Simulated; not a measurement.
# Collinear magnetic orders of 1 ML Fe on Ir(001), 1 substrate layers

A self-consistent run ends on one state, which hangs on the start. Several orders of 1 ML Fe on Ir(001), 1 substrate layers are therefore started and their energies compared.

Method: PBE; plane-wave spin-polarised DFT, collinear, PAW, relaxation of atoms; PAW set soft_1.

Report form: the programs' logs are mostly left out.

### 1. The starting structure

The cell holds 2 atoms: 1 Ir and 1 Fe. Its edges and angles: a = 2.709 Å, b = 2.709 Å, c = 15.779 Å, α = 90.0°, β = 90.0°, γ = 90.0°. pseudomorphic film on a typed substrate lattice, hard-sphere layer spacings, unrelaxed, 14 A of vacuum. Vacuum lies along c.

Structure file:

```cif
data_structure
_symmetry_space_group_name_H-M 'P 1'
_symmetry_Int_Tables_number 1
_cell_length_a 2.7091
_cell_length_b 2.7091
_cell_length_c 15.7794
_cell_angle_alpha 90.000
_cell_angle_beta 90.000
_cell_angle_gamma 90.000
_cell_volume 115.81
loop_
_atom_site_label
_atom_site_type_symbol
_atom_site_fract_x
_atom_site_fract_y
_atom_site_fract_z
_atom_site_occupancy
Ir1 Ir 0.00000 0.00000 0.44362 1
Fe2 Fe 0.50000 0.50000 0.55638 1
```

### 2. A first, coarse relaxation

The free atoms are relaxed at fixed cell.

Input file input.yaml:

```yaml
crystal:
  lattice:
    - [2.709068, 0.0, 0.0]
    - [0.0, 2.709068, 0.0]
    - [0.0, 0.0, 15.7794]
  atoms:
    - { symbol: Ir, position: [0.0, 0.0, 0.443616] }
    - { symbol: Fe, position: [0.5, 0.5, 0.556384], spin: 2.8 }
magnetization:
  spin_polarized: true
kpoints:
  mp_grid: { grid: [12, 12, 1] }
hamiltonian:
  xc: pbe
  pseudopotentials: { kind: paw, paw: { folder: soft_1 } }
scf:
  occupations: { method: fermi_dirac, width: 0.05 }
  lower_state_search: "off"
relax:
  adjacent_minimum: "off"
  f_tol: 0.05
  max_steps: 40
```

Started as:

```sh
$ dft run input.yaml --threads 4 --pin off --max-ram 8192MiB --backend cpu --events-out ev --progress --plain --runs-dir out
```

Run time: 15 s. Hardware: 4 threads of Arm Neoverse V1, shared host; peak memory 0.5 GiB; 56 s of CPU time.

Step by step:

```csv
step,energy less that of the first step (eV),largest force component (eV/Å)
1,0.0000,0.7596
2,-0.0593,0.3448
3,-0.0756,0.0975
4,-0.0772,0.0165
```

The run keeps the 8 symmetry operations that it works with, so distortions that break them were not tested.

The atoms that moved most (Å):

```csv
atom,dx,dy,dz,length
Ir1,0.000,0.000,0.106,0.106
Fe2,0.000,0.000,-0.106,0.106
```

The relaxed structure:

```cif
data_structure
_symmetry_space_group_name_H-M 'P 1'
_symmetry_Int_Tables_number 1
_cell_length_a 2.7091
_cell_length_b 2.7091
_cell_length_c 15.7794
_cell_angle_alpha 90.000
_cell_angle_beta 90.000
_cell_angle_gamma 90.000
_cell_volume 115.81
loop_
_atom_site_label
_atom_site_type_symbol
_atom_site_fract_x
_atom_site_fract_y
_atom_site_fract_z
_atom_site_occupancy
Ir1 Ir 0.00000 0.00000 0.45031 1
Fe2 Fe 0.50000 0.50000 0.54969 1
```

The relaxation ends 39 meV an atom lower, with a largest force component of 0.016 eV/Å.

### 3. Relaxation

The relaxation goes on from the geometry reached so far.

input.yaml, the sections that differ from step 2:

```yaml
crystal:
  lattice:
    - [2.709068, 0.0, 0.0]
    - [0.0, 2.709068, 0.0]
    - [0.0, 0.0, 15.7794]
  atoms:
    - { symbol: Ir, position: [0.0, 0.0, 0.45030934] }
    - { symbol: Fe, position: [0.5, 0.5, 0.54969066], spin: 2.8 }
kpoints:
  mp_grid: { grid: [16, 16, 1] }
relax:
  adjacent_minimum: "off"
  f_tol: 0.01
  max_steps: 60
# magnetization, hamiltonian, scf: as in step 2
```

It took 16 s on 4 threads; peak memory 0.56 GiB; 60 s of CPU time.

Relaxation path:

```csv
step,energy less that of the first step (eV),largest force component (eV/Å)
1,0.0000,0.0600
2,-0.0002,0.0357
3,-0.0004,0.0028
```

The run keeps the 8 symmetry operations that it works with, so distortions that break them were not tested.

Final coordinates:

```xyz
2
Lattice="2.7091 0.0000 0.0000 0.0000 2.7091 0.0000 0.0000 0.0000 15.7794" Properties=species:S:1:pos:R:3
Ir    0.0000    0.0000    7.0995
Fe    1.3545    1.3545    8.6799
```

First to last step the energy falls by 0.000 eV; the largest move, 0.006 Å, is that of Ir1 and 1 other atom alike.

### 4. Order 1, typed as ferro +

The density is converged from the given moments; the state reached depends on that start.

All moments start parallel, the simplest order.

input.yaml, the sections that differ from step 3:

```yaml
crystal:
  lattice:
    - [2.709068, 0.0, 0.0]
    - [0.0, 2.709068, 0.0]
    - [0.0, 0.0, 15.7794]
  atoms:
    - { symbol: Ir, position: [0.0, 0.0, 0.44992152] }
    - { symbol: Fe, position: [0.5, 0.5, 0.55007848], spin: 2.8 }
scf:
  occupations: { method: fermi_dirac, width: 0.05 }
checkpoint:
  write: ground.run
  compress: false
  write_wavefunctions: false
  write_every: 100000
# magnetization, kpoints, hamiltonian: as in step 3
# relax: removed
```

Wall time 8 s (4 threads); peak memory 0.55 GiB; 30 s of CPU time.

Site moment by atom:

```csv
atom,site moment (μB)
Ir1,0.27
Fe2,2.57
```

The run ends ferromagnetic, with moments up to 2.57 μB.

### 5. Run 2 (antiferro q=(1/2,1/2,0) +−)

Wavevectors q are in fractions of the reciprocal vectors of the first cell as typed.

Opposed moments come next; the k mesh has the same density, so that energies compare.

This order needs a doubled cell of 4 atoms.

input.yaml, the sections that differ from step 4:

```yaml
crystal:
  lattice:
    - [5.418136, 0.0, 0.0]
    - [2.709068, 2.709068, 0.0]
    - [0.0, 0.0, 15.7794]
  atoms:
    - { symbol: Ir, position: [0.0, 0.0, 0.44992152] }
    - { symbol: Ir, position: [0.5, 0.0, 0.44992152] }
    - { symbol: Fe, position: [0.0, 0.5, 0.55007848], spin: 2.8 }
    - { symbol: Fe, position: [0.5, 0.5, 0.55007848], spin: -2.8 }
kpoints:
  mp_grid: { grid: [8, 16, 1] }
output:
  write_density: true
  write_potential: true
  elf: true
  volumetric_format: npy
# magnetization, hamiltonian, scf, checkpoint: as in step 4
```

The job ended after 12 s (4 threads; peak memory 0.87 GiB; 45 s of CPU time).

Site moment by atom:

```csv
atom,site moment (μB)
Ir1,0.00
Ir2,0.00
Fe3,2.78
Fe4,-2.78
```

The run ends antiferromagnetic, with moments up to 2.78 μB, 86.2 meV an atom below the first run in free energy.

### 6. Order 3, typed as antiferro q=(0,1/2,0) +−

The cell is doubled to 4 atoms to hold this order.

This run holds the same structure in another cell (a 5.418 → 2.709 Å, b 3.831 → 5.418 Å, γ 45.0 → 90.0°).

input.yaml, the sections that differ from step 5:

```yaml
crystal:
  lattice:
    - [2.709068, 0.0, 0.0]
    - [0.0, 5.418136, 0.0]
    - [0.0, 0.0, 15.7794]
  atoms:
    - { symbol: Ir, position: [0.0, 0.0, 0.44992152] }
    - { symbol: Ir, position: [0.0, 0.5, 0.44992152] }
    - { symbol: Fe, position: [0.5, 0.25, 0.55007848], spin: 2.8 }
    - { symbol: Fe, position: [0.5, 0.75, 0.55007848], spin: -2.8 }
kpoints:
  mp_grid: { grid: [16, 8, 1] }
# magnetization, hamiltonian, scf, checkpoint: as in step 5
# output: removed
```

It took 14 s on 4 threads; peak memory 0.85 GiB; 55 s of CPU time.

Site moment by atom:

```csv
atom,site moment (μB)
Ir1,0.00
Ir2,0.00
Fe3,2.62
Fe4,-2.62
```

The run ends antiferromagnetic, with moments up to 2.62 μB, 30.8 meV an atom below the first run in free energy.

### 7. Ranking

Lowest of the starts tried; no proof of the ground state. Ranking, by row:

```csv
typed order,final state,order kept,energy over the lowest (meV an atom),energy (meV a magnetic atom),largest moment (μB),net moment (μB a cell),atoms
"antiferro q=(1/2,1/2,0) +-",antiferromagnetic,yes,0,0,2.778,0,4
"antiferro q=(0,1/2,0) +-",antiferromagnetic,yes,55.38,110.8,2.617,0,4
ferro +,ferromagnetic,yes,86.17,172.3,2.569,3.098,2
```

### 8. Do the couplings give these energies?

Couplings from a run on the lowest state (constrained moments), for some of the shells:

```csv
pair,distance (Å),mean J (meV),range within the shell (meV)
Fe–Fe,2.71,-18.3,0
Fe–Fe,3.83,2.39,0
Fe–Fe,5.42,-1.23,0
```

With E = −Σ J e·e over ordered pairs, summed pair by pair out to 6.06 Å, the orders cost (meV a magnetic atom):

```csv
typed order,self-consistent,from the couplings
"antiferro q=(1/2,1/2,0) +-",0.0,0.0
"antiferro q=(0,1/2,0) +-",110.8,108.2
ferro +,172.3,178.1
```

### 9. What came out

| Quantity | Value |
| --- | --- |
| lowest state found | antiferromagnetic (typed antiferro q=(1/2,1/2,0) +−) |
| largest site moment in that state | 2.78 μB |
| net moment a cell in that state | 0 μB |
| next state | antiferromagnetic, 111 meV a magnetic atom higher |

Of the runs that finished, the antiferromagnetic state from the start «antiferro q=(1/2,1/2,0) +−» lies lowest, with moments up to 2.78 μB, 111 meV a magnetic atom below the next, another antiferromagnetic state. The couplings rank the orders as the self-consistent runs do; the largest miss is 5.80 meV, on an order at 172 meV.

**Limits.** Only free energies at a smearing of 0.05 eV are compared; with states at the Fermi level the differences shift at zero width. Only the starts of this study were tried, which is no proof of the ground state: further patterns and wavevectors are not in the ranking.

[Logs and program files are shortened in this print: banners, set-up blocks, solver, clock and traceback lines can be left out without a mark of their own.]

[Logs are printed without paths, hosts, clocks, repeated set-up lines and the standing remarks that a program may print on its own settings, such as how far it seeks lower states.]

[Hosts, paths, dates, database ids (printed as entryN), source tags and the programs' standing remarks are cut or masked in the printed files.]

[Where a cell is said to come from a database of computed structures, the database is the Materials Project.]
